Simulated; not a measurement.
**SiO2 (P4_2/mnm): Si_i (4-fold void), q = +1**

One charge state (+1) of a self-interstitial in SiO2 (P4_2/mnm), run in a cell of 96 host atoms with 1 Si put in.

Main program and level: unnamed code; plane-wave PAW DFT, r2SCAN; relaxation and single points of a defect supercell at fixed charge in a uniform background.

## Step 1: Starting point

The cell holds 97 atoms: 33 Si and 64 O. Its edges and angles: a = 9.926 Å, b = 9.926 Å, c = 11.836 Å, α = 53.4°, β = 53.4°, γ = 73.2°. It derives from SiO2 (space group P4_2/mnm). Nearest the centre at fractional (0.688, 0.438, 0.562): Si97 at 0.00 Å, O68 at 1.66 Å, O89 at 1.66 Å, O83 at 1.66 Å, O70 at 1.66 Å, Si62 at 2.20 Å, Si85 at 2.20 Å, Si52 at 2.20 Å. The cell carries charge +1.

Known beforehand: the electronic dielectric constant, (3.41, 3.41, 3.58), and the static one, (11.60, 11.60, 9.01), computed on the host (DFPT, PBEsol, on the r2SCAN cell), and a cell off the functional's own equilibrium shifts the ionic part.

The cell's shortest repeat is 9.9 Å.

Spin is on, and the cell's moment is fixed at 1 μB.

## Step 2: Relaxation, r2SCAN

Each atom starts 0.05 Å or so off its site in a random direction: a symmetric start keeps its symmetry, and would miss off-centre moves and Jahn–Teller distortions. Forces are taken at one point at (¼, ¼, ¼). The cell holds 1 electron fewer than the neutral one, with a uniform background that keeps it neutral on the whole. The electron count is odd, so at least one spin is unpaired; this run locks the moment at 1 μB.

qp1_M1.relax/input.yaml

```yaml
crystal:
  lattice:
    - [0.0, 4.18479536, 2.66840475]
    - [4.18479536, 0.0, 2.66840475]
    - [4.18479536, 4.18479536, 0.0]
  atoms:
    - { symbol: Si, position: [0.0, 0.0, 0.0] }
    - { symbol: Si, position: [0.5, 0.5, 0.5] }
    - { symbol: Si, position: [0.25, 0.25, 0.25] }
    - { symbol: Si, position: [0.75, 0.75, 0.75] }
    - { symbol: O, position: [0.0, 0.0, 0.30610335] }
    - { symbol: O, position: [0.5, 0.5, 0.80610335] }
    - { symbol: O, position: [0.0, 0.0, 0.69389665] }
    - { symbol: O, position: [0.5, 0.5, 0.19389665] }
    - { symbol: O, position: [0.05610335, 0.44389665, 0.75] }
    - { symbol: O, position: [0.55610335, 0.94389665, 0.25] }
    - { symbol: O, position: [0.44389665, 0.05610335, 0.75] }
    - { symbol: O, position: [0.94389665, 0.55610335, 0.25] }
  supercell: [2, 2, 2]
  defects:
    - { interstitial: { symbol: Si, position: [0.6875, 0.4375, 0.5625] } }
total_charge: 1
basis:
  ecutwfc: 500
  xc_grid: 2
hamiltonian:
  xc: r2scan
  pseudopotentials: { kind: paw, paw: { folder: soft_1 } }
kpoints:
  mp_grid: { grid: [1, 1, 1], shift: [0.25, 0.25, 0.25] }
magnetization:
  spin_polarized: true
  initial_magnetization: 1
  spin_locking: { lock_magnetization: hard }
scf:
  occupations: { method: fixed }
  max_iter: 80
output:
  forces: true
  charged_corrections: { epsilon: [3.41, 3.41, 3.58], static_epsilon: [11.6, 11.6, 9.01] }
relax:
  f_tol: 0.02
  max_steps: 80
  random_displacement: { amplitude: 0.05, seed: 4221 }
checkpoint:
  write: "../qp1_M1.relax.run"
  compress: false
  write_wavefunctions: true
  write_every: 100000
```

Started as:

```console
dft run input.yaml --threads 8 --pin off --max-ram 22609MiB --backend cpu --events-out ev --progress --plain --runs-dir out
```

Numbers of over 12 decimals in the logs are rounded to 6 here.

The program printed:

```text
[... repeated set-up lines and file paths are left out, and long positions are rounded to six places ...]
Warning: This run holds its total moment fixed (magnetization.spin_locking.lock_magnetization: hard) and mixes its density by anderson or broyden (scf.mixing.algorithm, typed or taken by auto). [...]
Engine: dft, aarch64-unknown-linux-gnu
Pseudopotentials: kind: paw
Pseudopotential: Si, paw, valence charge 4, recommended cutoff 500 eV (meta_gga), soft_1/Si.paw
Pseudopotential: O, paw, valence charge 6, recommended cutoff 500 eV (meta_gga), soft_1/O.paw
Functional definition: r2SCAN
  parameter k0 = 0.174
  parameter k1 = 0.065
  parameter a1 = 4.9479
  exchange = r2scan_x(k0 = k0, k1 = k1, a1 = a1)
  correlation = r2scan_c
Crystal: 97 atoms, lattice volume = 747.688 Å³
Basis set: ecut = 500 eV, 18959 PW (Γ), exchange–correlation on 150×150×180 points (8 copies of the dense FFT grid, shifted against one another)
Bands: 355, of which v1, the nominal top of the filled ones, is band 258 counted from 1 (257 counted from 0)
Symmetry: 1 space group operations
k-points: 1
Non-local potential: Si, projectors of the file, l = 0: 2, l = 1: 2, l = 2: 1
Non-local potential: O, projectors of the file, l = 0: 2, l = 1: 2, l = 2: 1
PAW form: soft (Blöchl's): semilocal exchange-correlation on the pseudo side does not see the compensation charge
PAW frozen core: Si, regenerated for the run's functional (the file was generated under x = pbe(κ = 0.804, μ = 0.219515), c = pbe(β = 0.066725))
PAW frozen core: O, regenerated for the run's functional (the file was generated under x = pbe(κ = 0.804, μ = 0.219515), c = pbe(β = 0.066725))
PAW one-centre angular grid: Si, 302 points (default); XC on 160 Gauss nodes
PAW one-centre angular grid: O, 302 points (default); XC on 160 Gauss nodes
Initial density: superposition of atomic densities (chi_scale 0.1, normalization cell, long waves kept (reshape's long-wave potential 0.30 eV rms))
Starting moments: Σ|m| = 1 μB on 97 of 97 sites
Initial wavefunctions: pseudopotential atomic-orbital guess
Functional: x = r2scan, c = r2scan; τ floored in thin density (d = 2e-4 eV/Å³)
SCF iter   1: F=—  HF=-57595.095326 eV  |F-HF|=—  |Δ(HF+E_count)|=         —  Δρ=7.58e-2 (↑7.56e-2 ↓7.58e-2)  dr2=1.44e2  dr2_τ=4.68e0  dr2_m=1.88e-1  M=1.000 μB ∫|m|=1.026 μB  β_m=1.20  ethr=3.10e-3  ⟨swp⟩=5.0  Hψ=2308  notcnv=0  defer=190
preconditioner: auto → Resta (q_TF=auto, 2.564 Å⁻¹)  ε∞=3.2  [insulator: Δε(μ)=0.389 eV  Ē_g=20.842 eV  n_scr=200 (ndim 8)  ℏωp=30.8 eV  f_vac=0.000  ε∞_Penn≈3.2]
spin=Collinear: Resta preconditioning applied to the charge; magnetization (m = ρ↑ − ρ↓) channel mixes plain (no charge-response kernel on spin).
SCF iter   2: F=—  HF=-57575.584026 eV  |F-HF|=—  |Δ(HF+E_count)|=    1.95e1  Δρ=4.16e-2 (↑4.16e-2 ↓4.10e-2)  dr2=4.35e1  dr2_τ=4.40e-1  dr2_m=1.02e-2  M=1.000 μB ∫|m|=1.315 μB  β_m=1.20  ethr=3.10e-3  ⟨swp⟩=3.5  Hψ=1256  notcnv=0  defer=190  κ⁻¹=1.0e0(r=1)
SCF iter   3: F=—  HF=-57573.428030 eV  |F-HF|=—  |Δ(HF+E_count)|=    2.16e0  Δρ=1.91e-2 (↑1.91e-2 ↓1.90e-2)  dr2=4.85e0  dr2_τ=9.87e-2  dr2_m=1.50e-2  M=1.000 μB ∫|m|=1.314 μB  β_m=1.20  ethr=3.10e-3  ⟨swp⟩=3.0  Hψ=1136  notcnv=0  defer=190  κ⁻¹=6.0e-2(r=2)
SCF iter   4: F=—  HF=-57574.277048 eV  |F-HF|=—  |Δ(HF+E_count)|=   8.49e-1  Δρ=1.26e-2 (↑1.25e-2 ↓1.26e-2)  dr2=1.58e0  dr2_τ=4.88e-2  dr2_m=2.44e-2  M=1.000 μB ∫|m|=1.623 μB  β_m=1.20  ethr=9.41e-4  ⟨swp⟩=4.0  Hψ=1052  notcnv=0  defer=191  κ⁻¹=1.0e-2(r=3)
SCF iter   5: F=—  HF=-57574.786693 eV  |F-HF|=—  |Δ(HF+E_count)|=   5.10e-1  Δρ=5.52e-3 (↑4.86e-3 ↓5.52e-3)  dr2=3.59e-1  dr2_τ=9.79e-3  dr2_m=2.98e-2  M=1.000 μB ∫|m|=2.368 μB  β_m=1.20  ethr=3.07e-4  ⟨swp⟩=3.5  Hψ=1256  notcnv=0  defer=191  κ⁻¹=5.3e-3(r=4)
SCF iter   6: F=—  HF=-57574.939264 eV  |F-HF|=—  |Δ(HF+E_count)|=   1.53e-1  Δρ=2.47e-3 (↑2.15e-3 ↓2.47e-3)  dr2=1.48e-1  dr2_τ=1.25e-3  dr2_m=1.57e-3  M=1.000 μB ∫|m|=2.637 μB  β_m=1.20  ethr=6.97e-5  ⟨swp⟩=5.5  Hψ=1063  notcnv=0  defer=191  κ⁻¹=9.2e-4(r=5)
SCF iter   7: F=—  HF=-57574.944295 eV  |F-HF|=—  |Δ(HF+E_count)|=   5.03e-3  Δρ=1.31e-3 (↑1.24e-3 ↓1.31e-3)  dr2=3.07e-2  dr2_τ=5.99e-4  dr2_m=2.66e-3  M=1.000 μB ∫|m|=2.596 μB  β_m=1.20  ethr=2.88e-5  ⟨swp⟩=3.0  Hψ=1249  notcnv=0  defer=191  κ⁻¹=5.2e-4(r=6)
SCF iter   8: F=—  HF=-57574.957509 eV  |F-HF|=—  |Δ(HF+E_count)|=   1.32e-2  Δρ=1.18e-3 (↑1.18e-3 ↓7.27e-4)  dr2=2.61e-2  dr2_τ=2.70e-4  dr2_m=1.51e-3  M=1.000 μB ∫|m|=2.598 μB  β_m=1.20  ethr=5.95e-6  ⟨swp⟩=4.5  Hψ=1055  notcnv=0  defer=191  κ⁻¹=3.8e-5(r=7)
SCF iter   9: F=—  HF=-57574.957670 eV  |F-HF|=—  |Δ(HF+E_count)|=   1.61e-4  Δρ=7.37e-4 (↑7.37e-4 ↓6.80e-4)  dr2=1.44e-2  dr2_τ=1.17e-4  dr2_m=2.07e-4  M=1.000 μB ∫|m|=2.599 μB  β_m=1.20  ethr=5.07e-6  ⟨swp⟩=4.0  Hψ=1053  notcnv=0  defer=191  κ⁻¹=1.8e-5(r=8)
SCF iter  10: F=—  HF=-57574.956574 eV  |F-HF|=—  |Δ(HF+E_count)|=   1.10e-3  Δρ=5.04e-4 (↑5.04e-4 ↓3.51e-4)  dr2=3.51e-3  dr2_τ=7.05e-5  dr2_m=5.16e-4  M=1.000 μB ∫|m|=2.583 μB  β_m=1.20  ethr=2.80e-6  ⟨swp⟩=4.0  Hψ=1054  notcnv=0  defer=191  κ⁻¹=1.2e-5(r=8)
SCF iter  11: F=—  HF=-57574.958601 eV  |F-HF|=—  |Δ(HF+E_count)|=   2.03e-3  Δρ=2.57e-4 (↑2.57e-4 ↓1.51e-4)  dr2=9.13e-4  dr2_τ=1.61e-5  dr2_m=1.02e-4  M=1.000 μB ∫|m|=2.585 μB  β_m=1.20  ethr=6.82e-7  ⟨swp⟩=3.5  Hψ=1236  notcnv=0  defer=191  κ⁻¹=8.9e-5(r=8)
SCF iter  12: F=—  HF=-57574.958746 eV  |F-HF|=—  |Δ(HF+E_count)|=   1.45e-4  Δρ=7.56e-5 (↑7.56e-5 ↓7.49e-5)  dr2=1.30e-4  dr2_τ=1.68e-6  dr2_m=3.57e-6  M=1.000 μB ∫|m|=2.592 μB  β_m=1.20  ethr=1.77e-7  ⟨swp⟩=3.5  Hψ=1049  notcnv=0  defer=191  κ⁻¹=5.6e-5(r=8)
SCF iter  13: F=—  HF=-57574.958780 eV  |F-HF|=—  |Δ(HF+E_count)|=   3.40e-5  Δρ=3.80e-5 (↑3.80e-5 ↓3.73e-5)  dr2=2.89e-5  dr2_τ=4.00e-7  dr2_m=1.38e-6  M=1.000 μB ∫|m|=2.591 μB  β_m=1.20  ethr=2.52e-8  ⟨swp⟩=3.0  Hψ=1042  notcnv=0  defer=191  κ⁻¹=9.3e-5(r=8)
SCF iter  14: F=-57574.958795 eV  HF=-57574.958795 eV  |F-HF|=3.45e-7  |Δ(HF+E_count)|=   1.48e-5  Δρ=1.49e-5 (↑1.49e-5 ↓1.45e-5)  dr2=3.79e-6  dr2_τ=6.92e-8  dr2_m=1.77e-7  M=1.000 μB ∫|m|=2.590 μB  ethr=1.94e-9  ⟨swp⟩=5.0  Hψ=2202  notcnv=0
SCF 1 converged in 14 iterations: F = -57574.958795 eV  dr2 = 3.79e-6
  greatest PAW one-centre occupation: 0.906 electrons in one spin orbital (limit 2), on the O atom at site 67 (counted from 0), in its partial waves of l = 0
relax step   1: F+E_penalty+E_count = -57574.95879496 eV  Δ(F+E_penalty+E_count) = +0.000e0 eV  max|allowed force component| = 8.316e0 eV/Å  Δτ_max = 0.0000 Å  (14 SCF iters, dr2 threshold 1.00e-5 eV, accepted)
[...]
relax step  25: F+E_penalty+E_count = -57590.31282833 eV  Δ(F+E_penalty+E_count) = +3.832e-4 eV  max|allowed force component| = 1.532e-1 eV/Å  Δτ_max = 0.0388 Å  (7 SCF iters, dr2 threshold 6.85e-6 eV, rejected (line search))
relax step  26: F+E_penalty+E_count = -57590.31822942 eV  Δ(F+E_penalty+E_count) = -5.018e-3 eV  max|allowed force component| = 7.870e-2 eV/Å  Δτ_max = 0.0194 Å  (9 SCF iters, accepted)
relax step  27: F+E_penalty+E_count = -57590.31918419 eV  Δ(F+E_penalty+E_count) = -9.548e-4 eV  max|allowed force component| = 4.314e-2 eV/Å  Δτ_max = 0.0059 Å  (6 SCF iters, dr2 threshold 2.13e-6 eV, accepted)
relax step  28: F+E_penalty+E_count = -57590.31943078 eV  Δ(F+E_penalty+E_count) = -2.466e-4 eV  max|allowed force component| = 9.742e-3 eV/Å  Δτ_max = 0.0017 Å  (5 SCF iters, dr2 threshold 5.59e-7 eV, accepted)
iter 1 solved again at ethr=6.87e-11 eV; its pass at ethr=3.10e-3 eV (dr2=3.54e-7 eV) is discarded
SCF iter   1: F=—  HF=-57590.319431 eV  |F-HF|=—  |Δ(HF+E_count)|=         —  Δρ=4.46e-6 (↑4.35e-6 ↓4.46e-6)  dr2=3.54e-7  dr2_τ=6.60e-9  dr2_m=1.11e-9  M=1.000 μB ∫|m|=1.094 μB  β_m=1.20  ethr=6.87e-11  ⟨swp⟩=1.0  Hψ=1594  notcnv=0  defer=185
SCF iter   2: F=—  HF=-57590.319431 eV  |F-HF|=—  |Δ(HF+E_count)|=   2.30e-8  Δρ=3.30e-6 (↑3.28e-6 ↓3.30e-6)  dr2=1.90e-7  dr2_τ=3.56e-9  dr2_m=1.89e-10  M=1.000 μB ∫|m|=1.094 μB  β_m=1.20  ethr=6.87e-11  ⟨swp⟩=1.5  Hψ=526  notcnv=0  defer=185  κ⁻¹=1.0e0(r=1)
SCF iter   3: F=-57590.319431 eV  HF=-57590.319431 eV  |F-HF|=2.32e-9  |Δ(HF+E_count)|=   4.18e-8  Δρ=9.73e-7 (↑9.73e-7 ↓9.52e-7)  dr2=1.94e-8  dr2_τ=3.85e-10  dr2_m=1.34e-10  M=1.000 μB ∫|m|=1.094 μB  ethr=1.94e-11  ⟨swp⟩=2.0  Hψ=2097  notcnv=0
SCF 29 converged in 3 iterations: F = -57590.319431 eV  dr2 = 1.94e-8
relax step  29: F+E_penalty+E_count = -57590.31943087 eV  Δ(F+E_penalty+E_count) = -8.560e-8 eV  max|allowed force component| = 9.767e-3 eV/Å  Δτ_max = 0.0000 Å  (3 SCF iters, accepted)
NSCF: frozen V_eff on 1 k-points
the band table was solved once a step of the walk had ended and its energy, with any forces and stress, was formed, with the checks that follow a solve (3555 applications of the Hamiltonian). They found nothing against the state; [...]
iter 1 solved again at ethr=3.78e-12 eV; its pass at ethr=3.10e-3 eV (dr2=1.95e-8 eV) is discarded
SCF iter   1: F=—  HF=-57590.319431 eV  |F-HF|=—  |Δ(HF+E_count)|=         —  Δρ=9.73e-7 (↑9.73e-7 ↓9.53e-7)  dr2=1.94e-8  dr2_τ=3.85e-10  dr2_m=1.34e-10  M=1.000 μB ∫|m|=1.094 μB  β_m=1.20  ethr=3.78e-12  ⟨swp⟩=2.0  Hψ=2491  notcnv=0
SCF iter   2: F=-57590.319431 eV  HF=-57590.319431 eV  |F-HF|=2.11e-9  |Δ(HF+E_count)|=   2.42e-9  Δρ=7.16e-7 (↑6.97e-7 ↓7.16e-7)  dr2=1.05e-8  dr2_τ=1.69e-10  dr2_m=1.21e-11  M=1.000 μB ∫|m|=1.094 μB  ethr=3.78e-12  ⟨swp⟩=2.5  Hψ=1234  notcnv=0
SCF 30 converged in 2 iterations: F = -57590.319431 eV  dr2 = 1.05e-8
NSCF: frozen V_eff on 1 k-points
the band table was solved once a step of the walk had ended and its energy, with any forces and stress, was formed, with the checks that follow a solve (2275 applications of the Hamiltonian). They found nothing against the state; [...]
SCF converged after 2 iterations
Stability not checked: this state was not tested for a lower state beside it, because the mixer in use, unlike msr1, does not test its closes by its own steps (another_mixer; see scf.mixing.algorithm and scf.lower_state_search)
Magnetization: 1.0000 μB (258.0000 up, 257.0000 down)
Absolute magnetization: 1.0970 μB (∫|ρ↑−ρ↓|, with the PAW one-centre terms)
Spin contamination: 0.0038 ħ² per cell (⟨S²⟩ above its minimum at these occupations)
Per-site moments (μB) at R_I (Å): [(1.5752936195990923e-5, 0.719493), (7.2783883489708625e-6, 0.706632), (0.000122075, 0.714054), [... 94 left out ...]
Free energy (F): -57590.319431 eV
Harris-Foulkes:  -57590.319431 eV  (|F-HF|=2.11e-9)
Internal energy: -57590.319431 eV  (E = F + TS)
E sigma→0 (E₀):  -57590.319431 eV
Fermi energy:    15.015075 (↑ 15.015075, ↓ 12.348952) eV
--- Per-component energies (eV) ---
  E_band       = 777.781382
  E_kinetic    = 12774.704932
  E_local      = -19377.200686  (includes V_loc(G=0)·N_el)
  E_nonlocal   = 3959.365453
  E_hartree    = 7183.654724
  E_xc         = -6410.986477
  E_vxc        = -8414.815207  (∫ρ·V_xc dr)
  E_paw        = -27722.847106  (= ΣΔE_a)
  E_vpaw       = -3030.619534  (= ΣTr[D̂ρ^β])
  E_aug_tail   = 0.019467  (compensation charges beyond the density's cutoff)
  E_vtau       = 499.017393  (kinetic-family band-sum trace: ∫τ·v_τ [+ j·A + Jᵃ·Aᵃ] dr)
  E_ewald      = -27992.463213
  E_core_change = -4.566524  (= ΣΔE_core)
  E_smearing   = -0.000000  (= −TS)
  E_closure    = 0.000000  (closes the sum)
  E_deformation_potential = 19.541373  (in the stress; not in F)
  Σ components = -57590.319431   (vs F -57590.319431, Δ=0.00e0)
--- Forces (eV/Å), atoms counted from 1 ---
  atom   1  Si     0.00026605    -0.00005204    -0.00321269
  atom   2  Si     0.00041940    -0.00409456    -0.00058255
  [... 49 atoms left out ...]
  atom  52  Si    -0.00446902     0.00566791     0.00099894
  [... 9 atoms left out ...]
  atom  62  Si    -0.00103909    -0.00505182     0.00347167
  [... 5 atoms left out ...]
  atom  68  O     -0.00177646    -0.00000985    -0.00354905
  atom  69  O      0.00181726     0.00134664    -0.00301674
  atom  70  O     -0.00210967     0.00510109     0.00106544
  [... 12 atoms left out ...]
  atom  83  O     -0.00182419     0.00364938     0.00189707
  [... 1 atom left out ...]
  atom  85  Si    -0.00325137     0.00696202    -0.00031619
  [... 1 atom left out ...]
  atom  87  Si    -0.00127519     0.00204275     0.00079464
  [... 1 atom left out ...]
  atom  89  O      0.00235214    -0.00108632    -0.00322079
  [... 7 atoms left out ...]
  atom  97  Si     0.00442524     0.00098130    -0.00044401
  max |Σ_I F_I| component: 3.62e-3 eV/Å
--- Charged-cell corrections in eV (Makov–Payne, q = +1.000 e, ε = [11.600, 11.600, 9.010]) ---
  F (periodic)     = -57590.319431  (uncorrected; the corrections below are reported, never added to it)
  E_corr1          = +0.214881  (monopole, q²α_M/2ε̄L, of the cell on which ε is isotropic)
  F Makov-Payne    = -57590.104550  (F + E_corr1; no measured alignment; for a localised charge, not one spread in a band: unchecked)
  no potential alignment in this run, which stands beside a crystal: run the host's input off dft write-host-input, and read the two finished runs by dft place-levels (neither reads a slab, a wire or a sheet, whose cell leaves a vacuum)
--- Band table (eV) ---
  k-point 0 ↑: bands = ["-13.2851", "-12.6528", "-12.4452", "-12.3736", [... 347 left out ...] "24.1830", "24.2040", "24.2474", "24.2886"]
  k-point 0 ↓: bands = ["-13.2788", "-12.6469", "-12.4409", "-12.3655", [... 347 left out ...] "24.1944", "24.2158", "24.2625", "24.3041"]
--- Relaxed structure (29 steps of the walk, 25 accepted, 0 SCFs on fresh bases) ---
  F+E_penalty+E_count = -57590.31943087 eV   max|allowed force component| = 9.767e-3 eV/Å
  atoms:
    - { symbol: Si, position: [-0.000173, 0.000490, 0.000118] }
    - { symbol: Si, position: [0.259773, 0.245001, 0.249557] }
    [... 49 atoms left out ...]
    - { symbol: Si, position: [0.921133, 0.327395, 0.299627] }
    [... 9 atoms left out ...]
    - { symbol: Si, position: [0.743667, 0.248687, 0.762068] }
    [... 5 atoms left out ...]
    - { symbol: O, position: [0.721770, 0.228700, 0.631454] }
    - { symbol: O, position: [0.522553, 0.220904, 0.885784] }
    - { symbol: O, position: [0.772737, 0.475548, 0.649526] }
    [... 12 atoms left out ...]
    - { symbol: O, position: [0.705678, 0.542793, 0.373408] }
    [... 1 atom left out ...]
    - { symbol: Si, position: [0.489968, 0.504687, 0.502759] }
    [... 1 atom left out ...]
    - { symbol: Si, position: [0.622305, 0.626177, 0.629967] }
    [... 1 atom left out ...]
    - { symbol: O, position: [0.501559, 0.498305, 0.654706] }
    [... 7 atoms left out ...]
    - { symbol: Si, position: [0.828262, 0.420653, 0.448496] }
```

It took 13 min on 8 threads of Arm Neoverse V2, shared host; peak memory 4.3 GiB; 1.6 h of CPU time.

The steps of the relaxation (22 of 29):

| step | energy less that of the first step (eV) | largest force component (eV/Å) |
| --- | --- | --- |
| 1 | 0.0000 | 8.3161 |
| 2 | -5.9607 | 4.9111 |
| 4 | -11.5862 | 4.8886 |
| 5 | -12.7595 | 1.8109 |
| 6 | -13.3447 | 0.9579 |
| 8 | -13.5833 | 0.2230 |
| 9 | -13.1785 | 1.5269 |
| 10 | -13.6206 | 0.2099 |
| 12 | -13.7038 | 0.6989 |
| 13 | -13.8743 | 1.0590 |
| 14 | -14.3942 | 1.5263 |
| 16 | -14.8003 | 1.2691 |
| 17 | -14.6906 | 3.0955 |
| 18 | -15.1280 | 0.7144 |
| 20 | -15.2939 | 0.3251 |
| 21 | -15.3231 | 0.2517 |
| 22 | -15.0177 | 2.1635 |
| 24 | -15.3544 | 0.1342 |
| 25 | -15.3540 | 0.1532 |
| 26 | -15.3594 | 0.0787 |
| 28 | -15.3606 | 0.0097 |
| 29 | -15.3606 | 0.0098 |

Relaxation steps 9, 17, 22, 25 were tried and not accepted.

The atoms that moved most (Å, from the sites as typed, ahead of the random displacement, the mean shift of all atoms taken out):

```csv
atom,dx,dy,dz,length
Si97,-1.092,0.220,0.662,1.296
Si52,-1.026,-0.249,-0.007,1.056
O68,0.114,0.048,-0.263,0.291
O70,0.239,0.157,-0.008,0.286
O31,0.109,0.051,0.253,0.280
O54,-0.131,-0.063,-0.217,0.261
O29,-0.131,-0.063,0.203,0.250
O60,0.210,0.120,-0.007,0.242
```

The largest force component ends at 0.0098 eV/Å, within the tolerance of 0.02 eV/Å. The energy fell by 15.36 eV, counted from the randomly displaced start.

Neighbours of Si97 at the end:

```
atom  distance (Å)
 O83         1.701
 O68         1.718
 O31         1.718
Si52         2.080
 O70         2.464
Si37         2.633
Si62         2.637
 O72         2.670
  O9         2.708
 O29         2.711
 O54         2.714
```

Among the bonds that opened: O83–Si52 1.81 to 2.70 Å; O68–Si52 1.76 to 2.75 Å; O31–Si52 1.76 to 2.75 Å.

Among the atoms that came to bonding distance: O31–Si97 1.72 Å (from 2.51).

(Part 1 of 2 ends here.)

[Logs are printed without paths, hosts, clocks, repeated set-up lines and the standing remarks that a program may print on its own settings, such as how far it seeks lower states.]

[Hosts, paths, dates, database ids (printed as entryN), source tags and the programs' standing remarks are cut or masked in the printed files.]

[A defect's name tells the site on which it was built; relaxed atoms can leave that site.]

[For some hosts the program warned that the k-mesh of the response run may be too coarse for force constants and the static dielectric constant; such warnings are not shown here.]
